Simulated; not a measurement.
## Offsets and T(E) for GaP/AlP

Wanted: offsets, T(E) and decay with thickness for GaP/AlP. The lead is GaP zinc blende(001) and the layer set into it AlP zinc blende(001), on a common net of side 3.896 Å (+0.0 % and +0.0 % against typed lattice constants near PBE's). Layer spacings come from each crystal relaxed along the normal on that net, and the joins take bond lengths estimated from both crystals. The first steps treat the bulk crystals alone.

Calculated with an electronic-structure code; PBE DFT, plane waves, PAW files, in the first sound run; inputs show where later runs differ.

**1. The starting structure**

The structure is cubic, space group F-43m (No. 216). The conventional cell has a = 5.510 Å, b = 5.510 Å, c = 5.510 Å, α = 90.00°, β = 90.00°, γ = 90.00°. Nearest to Ga lie 4 P at 2.39 Å. Nearest to P lie 4 Ga at 2.39 Å. Farther neighbours are not listed.

Structure file:

```cif
data_structure
_symmetry_space_group_name_H-M 'F-43m'
_symmetry_Int_Tables_number 216
_cell_length_a 5.5099
_cell_length_b 5.5099
_cell_length_c 5.5099
_cell_angle_alpha 90.000
_cell_angle_beta 90.000
_cell_angle_gamma 90.000
_cell_volume 167.28
loop_
_atom_site_label
_atom_site_type_symbol
_atom_site_symmetry_multiplicity
_atom_site_Wyckoff_symbol
_atom_site_fract_x
_atom_site_fract_y
_atom_site_fract_z
_atom_site_occupancy
Ga1 Ga 4 a 0.00000 0.00000 0.00000 1
P1 P 4 c 0.75000 0.75000 0.25000 1
```

**2. Relaxing along the normal, crystal GaP zinc blende(001)**

The crystal is held to the common net and relaxed along the normal.

Input file input.yaml:

```yaml
crystal:
  lattice:
    - [3.896, 0.0, 0.0]
    - [0.0, 3.896, 0.0]
    - [0.0, 0.0, 5.5101567727]
  atoms:
    - { symbol: Ga, position: [0.0, 0.0, 0.0] }
    - { symbol: P, position: [0.5, 0.0, 0.25] }
    - { symbol: Ga, position: [0.5, 0.5, 0.5] }
    - { symbol: P, position: [0.0, 0.5, 0.75] }
kpoints:
  mp_grid: { grid: [6, 6, 4] }
scf:
  occupations: { method: fixed }
  max_iter: 120
hamiltonian:
  xc: pbe
output: {}
relax:
  f_tol: 0.01
  max_steps: 40
  cell: { fix: [a, b, angles] }
```

Command:

```console
dft run input.yaml --threads 4 --pin off --max-ram 10240MiB --backend cpu --events-out ev --progress --plain --runs-dir out
```

Numbers of over 12 decimals in the logs are rounded to 6 here.

Log:

```text
Engine: dft, aarch64-unknown-linux-gnu
Pseudopotentials: kind: paw
Pseudopotential: Ga, paw, valence charge 13, recommended cutoff 420 eV (normal), Ga.paw
Pseudopotential: P, paw, valence charge 5, recommended cutoff 420 eV (normal), P.paw
Functional definition: PBE
  parameter kappa = 0.804
  parameter beta = 0.066725
  exchange = pbe_x(kappa = kappa, mu = beta*pi^2/3)
  correlation = pbe_c(beta = beta)
Crystal: 4 atoms, lattice volume = 83.638 Å³
Basis set: ecut = 420 eV, 1659 PW (Γ), exchange–correlation on 54×54×80 points (8 copies of the dense FFT grid, shifted against one another)
Bands: 22, of which v1, the nominal top of the filled ones, is band 18 counted from 1 (17 counted from 0)
Symmetry: 16 space group operations
Space group: I-4m2 (ITA 119), of the structure as read, at distance tolerance 4.4e-5 Å
k-points: 30 of 144 (time reversal used)
Non-local potential: Ga, projectors of the file, l = 0: 2, l = 1: 2, l = 2: 3, l = 3: 1
Non-local potential: P, projectors of the file, l = 0: 2, l = 1: 2, l = 2: 2
PAW form: soft (Blöchl's): semilocal exchange-correlation on the pseudo side does not see the compensation charge
PAW one-centre angular grid: Ga, 590 points (default); XC on 64 Gauss nodes
PAW one-centre angular grid: P, 110 points (default); XC on 64 Gauss nodes
Initial density: superposition of atomic densities (neutral atoms: chi_scale 0, normalization atom), corrected by the library's trained network
Initial wavefunctions: pseudopotential atomic-orbital guess
Functional: x = pbe(κ = 0.804, μ = 0.219515), c = pbe(β = 0.066725)
SCF iter   1: F=—  HF=-9079.111109 eV  |F-HF|=—  |Δ(HF+E_count)|=         —  Δρ=1.43e-3  dr2=2.67e-3  ethr=1.77e-3  ⟨swp⟩=5.1  Hψ=2766  notcnv=0  defer=51
preconditioner: auto → Resta (q_TF=auto, 2.371 Å⁻¹)  ε∞=4.1  [insulator: Δε(μ)=1.558 eV  Ē_g=13.811 eV  n_scr=20 (ndim 8)  ℏωp=24.4 eV  f_vac=0.018  ε∞_Penn≈4.1]
SCF iter   2: F=—  HF=-9079.108308 eV  |F-HF|=—  |Δ(HF+E_count)|=   2.80e-3  Δρ=1.00e-3  dr2=8.44e-4  ethr=7.42e-6  ⟨swp⟩=2.8  Hψ=1552  notcnv=0  defer=60
SCF iter   3: F=—  HF=-9079.108227 eV  |F-HF|=—  |Δ(HF+E_count)|=   8.10e-5  Δρ=4.11e-4  dr2=2.47e-4  ethr=2.34e-6  ⟨swp⟩=2.0  Hψ=1268  notcnv=0  defer=60
SCF iter   4: F=—  HF=-9079.108326 eV  |F-HF|=—  |Δ(HF+E_count)|=   9.95e-5  Δρ=1.96e-4  dr2=2.85e-5  ethr=6.87e-7  ⟨swp⟩=2.0  Hψ=949  notcnv=0  defer=57
SCF iter   5: F=—  HF=-9079.108345 eV  |F-HF|=—  |Δ(HF+E_count)|=   1.84e-5  Δρ=4.47e-5  dr2=2.33e-6  ethr=7.93e-8  ⟨swp⟩=2.0  Hψ=1197  notcnv=0  defer=46
SCF iter   6: F=—  HF=-9079.108349 eV  |F-HF|=—  |Δ(HF+E_count)|=   4.58e-6  Δρ=1.52e-5  dr2=1.01e-7  ethr=6.48e-9  ⟨swp⟩=2.0  Hψ=1200  notcnv=0  defer=51
SCF iter   7: F=-9079.108350 eV  HF=-9079.108350 eV  |F-HF|=7.17e-10  |Δ(HF+E_count)|=   1.33e-7  Δρ=1.05e-6  dr2=9.81e-10  ethr=2.78e-10  ⟨swp⟩=4.8  Hψ=2413  notcnv=0
SCF 1 converged in 7 iterations: F = -9079.108350 eV  dr2 = 9.81e-10
  greatest PAW one-centre occupation: 0.994 electrons in one spin orbital (limit 2), on the Ga atom at site 2 (counted from 0), in its partial waves of l = 2
relax step   1: F+E_penalty+E_count = -9079.10834954 eV  Δ(F+E_penalty+E_count) = +0.000e0 eV  max|allowed force component| = 4.597e-17 eV/Å  Δτ_max = 0.0000 Å  P = -0.156 GPa  Ω = 83.638 Å³  fix = [a, b, alpha, beta, gamma]  reactions: a -0.107, b -0.107 GPa  (7 SCF iters, dr2 threshold 1.00e-7 eV, accepted)
Crystal: 4 atoms, lattice volume = 83.494 Å³
Initial density: handed on by an earlier stage of this run
Initial wavefunctions: those handed on with the density
iter 1 solved again at ethr=3.36e-8 eV; its pass at ethr=3.10e-3 eV (dr2=1.21e-5 eV) is discarded
SCF iter   1: F=—  HF=-9079.108522 eV  |F-HF|=—  |Δ(HF+E_count)|=         —  Δρ=1.11e-4  dr2=1.17e-5  ethr=3.36e-8  ⟨swp⟩=3.0  Hψ=3152  notcnv=0  defer=26
automatic band count: iteration 1 solves 21 bands in place of 22: the levels show a gap, and the empty bands left out lie too high to hold charge; the band table lists the bands solved (type scf.n_extra_bands for more)
preconditioner: auto → Resta (q_TF=auto, 2.371 Å⁻¹)  ε∞=4.3  [insulator: Δε(μ)=1.570 eV  Ē_g=13.516 eV  n_scr=20 (ndim 8)  ℏωp=24.4 eV  f_vac=0.011  ε∞_Penn≈4.3]
SCF iter   2: F=—  HF=-9079.108515 eV  |F-HF|=—  |Δ(HF+E_count)|=   7.08e-6  Δρ=6.35e-5  dr2=3.72e-6  ethr=3.26e-8  ⟨swp⟩=1.5  Hψ=685  notcnv=0  defer=26
SCF iter   3: F=—  HF=-9079.108515 eV  |F-HF|=—  |Δ(HF+E_count)|=   1.40e-7  Δρ=1.63e-5  dr2=2.31e-7  ethr=1.03e-8  ⟨swp⟩=2.9  Hψ=1177  notcnv=0  defer=26
SCF iter   4: F=-9079.108515 eV  HF=-9079.108515 eV  |F-HF|=1.82e-8  |Δ(HF+E_count)|=   6.07e-9  Δρ=7.53e-6  dr2=4.86e-8  ethr=4.48e-10  ⟨swp⟩=5.0  Hψ=2501  notcnv=0
SCF 2 converged in 4 iterations: F = -9079.108515 eV  dr2 = 4.86e-8
relax step   2: F+E_penalty+E_count = -9079.10851515 eV  Δ(F+E_penalty+E_count) = -1.656e-4 eV  max|allowed force component| = 2.186e-16 eV/Å  Δτ_max = 0.0000 Å  P = -0.024 GPa  Ω = 83.494 Å³  energy of the carried Pulay correction = +3.423e-5 eV  fix = [a, b, alpha, beta, gamma]  reactions: a -0.016, b -0.016 GPa  (4 SCF iters, dr2 threshold 1.61e-7 eV, accepted)
Initial wavefunctions: pseudopotential atomic-orbital guess (no wavefunctions were taken with the density)
iter 1 solved again at ethr=5.55e-7 eV; its pass at ethr=3.10e-3 eV (dr2=2.00e-4 eV) is discarded
SCF iter   1: F=—  HF=-9079.108485 eV  |F-HF|=—  |Δ(HF+E_count)|=         —  Δρ=6.15e-6  dr2=3.60e-8  ethr=5.55e-7  ⟨swp⟩=3.1  Hψ=4376  notcnv=0  defer=60
eigensolver tolerance schedule: the retry pair's looser diagonalisation over-reported the residual by 5545.27 of it (diagonalisation noise at 148.93 of the residual, at the tolerance the schedule requests for it); recorded, not acted on — ethr = c·dr2/N_el stays at c = 1.0e-1
preconditioner: auto → Resta (q_TF=auto, 2.371 Å⁻¹)  ε∞=4.1  [insulator: Δε(μ)=1.570 eV  Ē_g=13.811 eV  n_scr=20 (ndim 8)  ℏωp=24.4 eV  f_vac=0.011  ε∞_Penn≈4.1]
SCF iter   2: F=—  HF=-9079.108478 eV  |F-HF|=—  |Δ(HF+E_count)|=   6.67e-6  Δρ=3.81e-6  dr2=1.44e-8  ethr=1.00e-10  ⟨swp⟩=3.3  Hψ=1724  notcnv=0  defer=51
SCF iter   3: F=—  HF=-9079.108478 eV  |F-HF|=—  |Δ(HF+E_count)|=   1.54e-8  Δρ=2.20e-6  dr2=5.53e-9  ethr=4.00e-11  ⟨swp⟩=2.0  Hψ=756  notcnv=0  defer=51
SCF iter   4: F=—  HF=-9079.108478 eV  |F-HF|=—  |Δ(HF+E_count)|=   9.64e-9  Δρ=2.48e-7  dr2=2.46e-11  ethr=1.00e-12  ⟨swp⟩=4.4  Hψ=3098  notcnv=0
SCF iter   5: F=-9079.108478 eV  HF=-9079.108478 eV  |F-HF|=7.28e-12  |Δ(HF+E_count)|=  7.46e-11  Δρ=1.07e-7  dr2=6.66e-12  ethr=1.00e-12  ⟨swp⟩=4.9  Hψ=2488  notcnv=0
SCF 3 converged in 5 iterations: F = -9079.108478 eV  dr2 = 6.66e-12
relax step   3: F+E_penalty+E_count = -9079.10847827 eV  Δ(F+E_penalty+E_count) = +3.688e-5 eV  max|allowed force component| = 2.177e-16 eV/Å  Δτ_max = 0.0000 Å  P = -0.024 GPa  Ω = 83.494 Å³  fix = [a, b, alpha, beta, gamma]  reactions: a -0.017, b -0.017 GPa  stress off target by 3.88e-2 GPa on what of the cell is left free  SCF on the basis re-selected at this cell (its energy is not comparable with the rows above)  (5 SCF iters)
basis re-selected at this cell: Δ(F+E_penalty+E_count) = +3.688e-5 eV, ΔP = -0.000 GPa vs the last step (what re-selecting the basis moved, of the pressure what is left beyond the Pulay correction that the steps carried, after the strain that the cell walked since its last selection, with what the two solves' SCF thresholds leave and, on support functions, any second-order correction that the steps lacked; it is no m [...]
SCF converged after 5 iterations
Free energy (F): -9079.108478 eV
Harris-Foulkes:  -9079.108478 eV  (|F-HF|=7.28e-12)
Internal energy: -9079.108478 eV  (E = F + TS)
E sigma→0 (E₀):  -9079.108478 eV
Fermi energy:    6.709153 eV
--- Per-component energies (eV) ---
  E_band       = -127.662895
  E_kinetic    = 370.749333
  E_local      = -4442.105621  (includes V_loc(G=0)·N_el)
  E_nonlocal   = 917.671023
  E_hartree    = 2050.796132
  E_xc         = -260.597369
  E_vxc        = -236.787818  (∫ρ·V_xc dr)
  E_paw        = -5117.143935  (= ΣΔE_a)
  E_vpaw       = -838.781690  (= ΣTr[D̂ρ^β])
  E_aug_tail   = -0.000180  (compensation charges beyond the density's cutoff)
  E_ewald      = -2598.477861
  E_smearing   = -0.000000  (= −TS)
  E_closure    = -0.000000  (closes the sum)
  Σ components = -9079.108478   (vs F -9079.108478, Δ=0.00e0)
--- Forces (eV/Å), atoms counted from 1 ---
  atom   1  Ga    -0.00000000    -0.00000000     0.00000000
  atom   2  P      0.00000000     0.00000000    -0.00000000
  atom   3  Ga    -0.00000000    -0.00000000     0.00000000
  atom   4  P      0.00000000     0.00000000    -0.00000000
  max |Σ_I F_I| component: 1.70e-16 eV/Å
--- Stress (GPa, compression-positive) ---
       -0.016578      -0.000000       0.000000
       -0.000000      -0.016578       0.000000
        0.000000       0.000000      -0.038800
  P = ⅓ Tr σ = -0.0240 GPa (-0.240 kbar)
--- Relaxed structure (2 steps of the walk, 2 accepted, 1 SCFs on fresh bases) ---
  F+E_penalty+E_count = -9079.10847827 eV   max|allowed force component| = 2.177e-16 eV/Å   (the final SCF, on the basis selected at the relaxed cell)
  cell:  # Å, volume = 83.4938 Å³
    - [3.896, 0.0, 0]
    - [0.0, 3.896, 0]
    - [0, 0, 5.500678]
  atoms:
    - { symbol: Ga, position: [0, 0, 0] }
    - { symbol: P, position: [0.5, 0, 0.25] }
    - { symbol: Ga, position: [0.5, 0.5, 0.5] }
    - { symbol: P, position: [0, 0.5, 0.750000] }
```

Wall time 3.5 s (4 threads of Arm Neoverse V1, shared host); peak memory 0.35 GiB.

Relaxation path:

| step | energy less that of the first step (eV) | largest force component (eV/Å) | pressure (GPa) | volume (Å³) |
| --- | --- | --- | --- | --- |
| 1 | 0.0000 | 0.0000 | -0.16 | 83.64 |
| 2 | -0.0002 | 0.0000 | -0.02 | 83.49 |
| 3* | -0.0001 | 0.0000 | -0.02 | 83.49 |

Relaxation steps marked * repeat the geometry before them on a plane-wave basis chosen anew for their cell, so energy and pressure can jump there.

Forces are held to the 16 operations that the run works with; a distortion that breaks them can't arise in this run.

| cell as run | before | after | change |
| --- | --- | --- | --- |
| a (Å) | 3.896 | 3.896 | +0.0 % |
| b (Å) | 3.896 | 3.896 | +0.0 % |
| c (Å) | 5.510 | 5.501 | -0.2 % |
| volume (Å³/atom) | 20.91 | 20.87 | -0.2 % |

Final coordinates:

```cif
data_structure
_symmetry_space_group_name_H-M 'P 1'
_symmetry_Int_Tables_number 1
_cell_length_a 3.8960
_cell_length_b 3.8960
_cell_length_c 5.5007
_cell_angle_alpha 90.000
_cell_angle_beta 90.000
_cell_angle_gamma 90.000
_cell_volume 83.49
loop_
_atom_site_label
_atom_site_type_symbol
_atom_site_fract_x
_atom_site_fract_y
_atom_site_fract_z
_atom_site_occupancy
Ga1 Ga 0.00000 0.00000 0.00000 1
P2 P 0.50000 0.00000 0.25000 1
Ga3 Ga 0.50000 0.50000 0.50000 1
P4 P 0.00000 0.50000 0.75000 1
```

This step gave:

| Property | Result |
| --- | --- |
| free energy | -9079.1085 eV |
| Fermi energy | 6.709 eV |
| pressure | -0.02399 GPa |

**3. Band edges, crystal GaP zinc blende(001)**

The band edges of this cell are searched, off the mesh as well.

Input file input.yaml:

```yaml
crystal:
  lattice:
    - [3.896, 0.0, 0.0]
    - [0.0, 3.896, 0.0]
    - [0.0, 0.0, 5.5006782329]
  atoms:
    - { symbol: Ga, position: [0.0, 0.0, 0.0] }
    - { symbol: P, position: [0.5, 0.0, 0.25] }
    - { symbol: Ga, position: [0.5, 0.5, 0.5] }
    - { symbol: P, position: [0.0, 0.5, 0.75] }
kpoints:
  mp_grid: { grid: [6, 6, 6] }
  band_path: { path: [VBM, CBM], npoints: 24 }
scf:
  occupations: { method: fixed }
  max_iter: 120
hamiltonian:
  xc: pbe
output:
  eigenvalues: true
checkpoint:
  write: GaP.run
  compress: false
  write_wavefunctions: false
```

Log:

```text
[...]
Crystal: 4 atoms, lattice volume = 83.494 Å³
Basis set: ecut = 420 eV, 1659 PW (Γ)
Bands: 22, of which v1, the nominal top of the filled ones, is band 18 counted from 1 (17 counted from 0)
Symmetry: 16 space group operations
[...]
k-points: 40 of 216 (time reversal used)
[...]
SCF iter   1: F=—  HF=-9079.111731 eV  |F-HF|=—  |Δ(HF+E_count)|=         —  Δρ=1.43e-3  dr2=2.68e-3  ethr=1.77e-3  ⟨swp⟩=5.1  Hψ=3691  notcnv=0  defer=65
[...]
SCF iter   6: F=-9079.108958 eV  HF=-9079.108958 eV  |F-HF|=6.73e-8  |Δ(HF+E_count)|=   4.60e-6  Δρ=1.50e-5  dr2=9.88e-8  ethr=2.78e-10  ⟨swp⟩=6.8  Hψ=4210  notcnv=0
SCF 1 converged in 6 iterations: F = -9079.108958 eV  dr2 = 9.88e-8
[...]
NSCF: frozen V_eff on 40 k-points
[...]
SCF converged after 6 iterations
Free energy (F): -9079.108958 eV
[...]
Internal energy: -9079.108958 eV  (E = F + TS)
E sigma→0 (E₀):  -9079.108958 eV
Fermi energy:    6.709111 eV
[...]
--- Band table (eV; the first three rows and the last of 40) ---
  k-point 0: bands = [... 14 lower, 4.1188, 6.7010, 6.7010, 6.7091, 8.2789, 8.4141, 8.5427, 10.5930]
  k-point 1: bands = [... 14 lower, 4.2319, 5.8099, 6.3919, 6.3919, 8.3370, 8.9202, 9.1114, 10.3008]
  k-point 2: bands = [... 14 lower, 4.5637, 4.5637, 5.7445, 5.7445, 8.4946, 9.4617, 9.6180, 10.3499]
  k-point 39: bands = [... 14 lower, 3.2727, 3.2727, 3.4289, 3.4289, 11.4073, 11.4073, 11.4429, 11.4429]
```

The job ended after 7.6 s (4 threads; peak memory 0.34 GiB; 29 s of CPU time).

This step gave:

```yaml
free_energy: -9079.1090 eV
gap_on_the_k_mesh: 1.570 eV
gap_on_path: 1.570 eV, by band count; negative where bands overlap
edge_places_on_path: 0, 0 1/A along the path
```

Levels at VBM (eV): -6.61, -2.59, -2.59, -0.01, -0.01, 0.00, 1.57, 1.71, 1.83, 3.88.

The searched edges give 1.57 eV, as on the mesh.

**4. Relaxing along the normal, crystal AlP zinc blende(001)**

System of this step: AlP. Symmetry: F-43m, No. 216, cubic system. The conventional cell has a = 5.510 Å, b = 5.510 Å, c = 5.510 Å, α = 90.00°, β = 90.00°, γ = 90.00°. Al has 4 P at 2.39 Å nearest. Nearest to P lie 4 Al at 2.39 Å. Farther neighbours are not listed.

The crystal is held to the common net and relaxed along the normal.

Input file input.yaml:

```yaml
crystal:
  lattice:
    - [3.896, 0.0, 0.0]
    - [0.0, 3.896, 0.0]
    - [0.0, 0.0, 5.5101567727]
  atoms:
    - { symbol: Al, position: [0.0, 0.0, 0.0] }
    - { symbol: P, position: [0.5, 0.0, 0.25] }
    - { symbol: Al, position: [0.5, 0.5, 0.5] }
    - { symbol: P, position: [0.0, 0.5, 0.75] }
kpoints:
  mp_grid: { grid: [6, 6, 4] }
scf:
  occupations: { method: fixed }
  max_iter: 120
hamiltonian:
  xc: pbe
output: {}
relax:
  f_tol: 0.01
  max_steps: 40
  cell: { fix: [a, b, angles] }
```

Log:

```text
[...]
Crystal: 4 atoms, lattice volume = 83.638 Å³
Basis set: ecut = 420 eV, 1659 PW (Γ), exchange–correlation on 54×54×80 points (8 copies of the dense FFT grid, shifted against one another)
Bands: 12, of which v1, the nominal top of the filled ones, is band 8 counted from 1 (7 counted from 0)
Symmetry: 16 space group operations
[...]
k-points: 30 of 144 (time reversal used)
[...]
SCF iter   1: F=—  HF=-2588.883404 eV  |F-HF|=—  |Δ(HF+E_count)|=         —  Δρ=1.35e-3  dr2=2.67e-3  ethr=1.77e-3  ⟨swp⟩=5.5  Hψ=2250  notcnv=0  defer=54
[...]
SCF iter   6: F=-2588.882772 eV  HF=-2588.882772 eV  |F-HF|=4.09e-12  |Δ(HF+E_count)|=   2.09e-9  Δρ=1.53e-7  dr2=2.06e-11  ethr=9.62e-12  ⟨swp⟩=1.8  Hψ=1224  notcnv=0
SCF 1 converged in 6 iterations: F = -2588.882772 eV  dr2 = 2.06e-11
[...]
relax step   1: F+E_penalty+E_count = -2588.88277175 eV  Δ(F+E_penalty+E_count) = +0.000e0 eV  max|allowed force component| = 2.515e-17 eV/Å  Δτ_max = 0.0000 Å  P = -0.089 GPa  Ω = 83.638 Å³  fix = [a, b, alpha, beta, gamma]  reactions: a -0.057, b -0.057 GPa  (6 SCF iters, dr2 threshold 1.00e-7 eV, accepted)
Crystal: 4 atoms, lattice volume = 83.551 Å³
[...]
SCF iter   4: F=-2588.882835 eV  HF=-2588.882835 eV  |F-HF|=1.42e-9  |Δ(HF+E_count)|=   9.16e-9  Δρ=2.02e-6  dr2=2.12e-9  ethr=3.67e-10  ⟨swp⟩=5.0  Hψ=1309  notcnv=0
SCF 2 converged in 4 iterations: F = -2588.882835 eV  dr2 = 2.12e-9
relax step   2: F+E_penalty+E_count = -2588.88283535 eV  Δ(F+E_penalty+E_count) = -6.359e-5 eV  max|allowed force component| = 1.648e-16 eV/Å  Δτ_max = 0.0000 Å  P = -0.003 GPa  Ω = 83.551 Å³  energy of the carried Pulay correction = +1.602e-5 eV  fix = [a, b, alpha, beta, gamma]  reactions: a +0.006, b +0.006 GPa  (4 SCF iters, dr2 threshold 5.87e-8 eV, accepted)
[...]
SCF iter   4: F=-2588.882824 eV  HF=-2588.882824 eV  |F-HF|=4.55e-12  |Δ(HF+E_count)|=  1.79e-10  Δρ=7.96e-8  dr2=4.69e-12  ethr=1.00e-12  ⟨swp⟩=5.0  Hψ=1337  notcnv=0
SCF 3 converged in 4 iterations: F = -2588.882824 eV  dr2 = 4.69e-12
relax step   3: F+E_penalty+E_count = -2588.88282421 eV  Δ(F+E_penalty+E_count) = +1.114e-5 eV  max|allowed force component| = 1.587e-16 eV/Å  Δτ_max = 0.0000 Å  P = -0.004 GPa  Ω = 83.551 Å³  fix = [a, b, alpha, beta, gamma]  reactions: a +0.006, b +0.006 GPa  stress off target by 2.32e-2 GPa on what of the cell is left free  SCF on the basis re-selected at this cell (its energy is not comparable with the rows above)  (4 SCF iters)
[...]
SCF converged after 4 iterations
Free energy (F): -2588.882824 eV
[...]
Internal energy: -2588.882824 eV  (E = F + TS)
E sigma→0 (E₀):  -2588.882824 eV
Fermi energy:    4.798875 eV
[...]
--- Stress (GPa, compression-positive) ---
        0.006305       0.000000       0.000000
        0.000000       0.006305       0.000000
        0.000000      -0.000000      -0.023198
  P = ⅓ Tr σ = -0.0035 GPa (-0.035 kbar)
--- Relaxed structure (2 steps of the walk, 2 accepted, 1 SCFs on fresh bases) ---
[...]
cell:  # Å, volume = 83.5509 Å³
    - [3.896, 0.0, 0]
    - [0.0, 3.896, 0.0]
    - [0, 0.0, 5.504441]
  atoms:
    - { symbol: Al, position: [0, 0, 0.0] }
    - { symbol: P, position: [0.5, 0, 0.25] }
    - { symbol: Al, position: [0.5, 0.5, 0.5] }
    - { symbol: P, position: [0, 0.5, 0.750000] }
```

Run time: 2.1 s. Hardware: 4 threads; peak memory 0.37 GiB; 7.6 s of CPU time.

Step by step:

| step | energy less that of the first step (eV) | largest force component (eV/Å) | pressure (GPa) | volume (Å³) |
| --- | --- | --- | --- | --- |
| 1 | 0.0000 | 0.0000 | -0.09 | 83.64 |
| 2 | -0.0001 | 0.0000 | 0.00 | 83.55 |
| 3* | -0.0001 | 0.0000 | 0.00 | 83.55 |

Relaxation steps marked * repeat the geometry before them on a plane-wave basis chosen anew for their cell, so energy and pressure can jump there.

The run keeps the 16 symmetry operations that it works with, so distortions that break them were not tested.

| cell as run | before | after | change |
| --- | --- | --- | --- |
| a (Å) | 3.896 | 3.896 | +0.0 % |
| b (Å) | 3.896 | 3.896 | +0.0 % |
| c (Å) | 5.510 | 5.504 | -0.1 % |
| volume (Å³/atom) | 20.91 | 20.89 | -0.1 % |

The relaxed structure:

```cif
data_structure
_symmetry_space_group_name_H-M 'P 1'
_symmetry_Int_Tables_number 1
_cell_length_a 3.8960
_cell_length_b 3.8960
_cell_length_c 5.5044
_cell_angle_alpha 90.000
_cell_angle_beta 90.000
_cell_angle_gamma 90.000
_cell_volume 83.55
loop_
_atom_site_label
_atom_site_type_symbol
_atom_site_fract_x
_atom_site_fract_y
_atom_site_fract_z
_atom_site_occupancy
Al1 Al 0.00000 0.00000 0.00000 1
P2 P 0.50000 0.00000 0.25000 1
Al3 Al 0.50000 0.50000 0.50000 1
P4 P 0.00000 0.50000 0.75000 1
```

This step gave:

```yaml
free_energy: -2588.8828 eV
fermi_energy: 4.799 eV
pressure: -0.003530 GPa
```

The cell shrank by 0.1 % in volume.

(Continued in part 2 of 4.)

[Logs are printed without paths, hosts, clocks, repeated set-up lines and the standing remarks that a program may print on its own settings, such as how far it seeks lower states.]

[Hosts, paths, dates, database ids (printed as entryN), source tags and the programs' standing remarks are cut or masked in the printed files.]
